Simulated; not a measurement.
Entries from a set of simulations; values are calculated unless marked as measured.

```xyz
4
Lattice="4.195 0.000 0.000 -2.097 3.633 0.000 0.000 0.000 23.480" Properties=species:S:1:pos:R:3 subject="Antimonene bilayer (AB) in a perpendicular field" method="plane-wave DFT, PBE-D3(BJ), built-in PAW (and 3 further levels or steps)" program="unnamed code" settings_of_one_run="cutoff 420 eV, 12×12×1 k-mesh, smearing width 0.02585 eV, 2 layers, stack antimonene bilayer (AB)" cost="13 runs, 8.3 min in all on 4 threads of AMD EPYC 7R43, shared host (the runs of this entry)" notes="The program’s warnings: xc potential rough in thin density. Semilocal functionals give gaps that are too small, and excitons are not included. The field series itself is without spin-orbit coupling." gap_without_field="0.169 eV" ionisation_energy_upper_face="4.00 eV" electron_affinity_upper_face="3.83 eV" equivalent_conductor_thickness_atoms_held="8.28 Å" equivalent_conductor_thickness_atoms_relaxed="8.29 Å"
Sb    2.097    1.211    9.000
Sb    0.000    2.422   10.583
Sb    0.000    0.000   12.897
Sb    2.097    1.211   14.480
```

[Logs are printed without paths, hosts, clocks, repeated set-up lines and the standing remarks that a program may print on its own settings, such as how far it seeks lower states.]

[Hosts, paths, dates, database ids (printed as entryN), source tags and the programs' standing remarks are cut or masked in the printed files.]

[Maps of the electrostatic potential energy from the program leave out the sawtooth potential of an applied field or a dipole correction, so their vacuum need not be flat; planar profiles and work functions include it.]
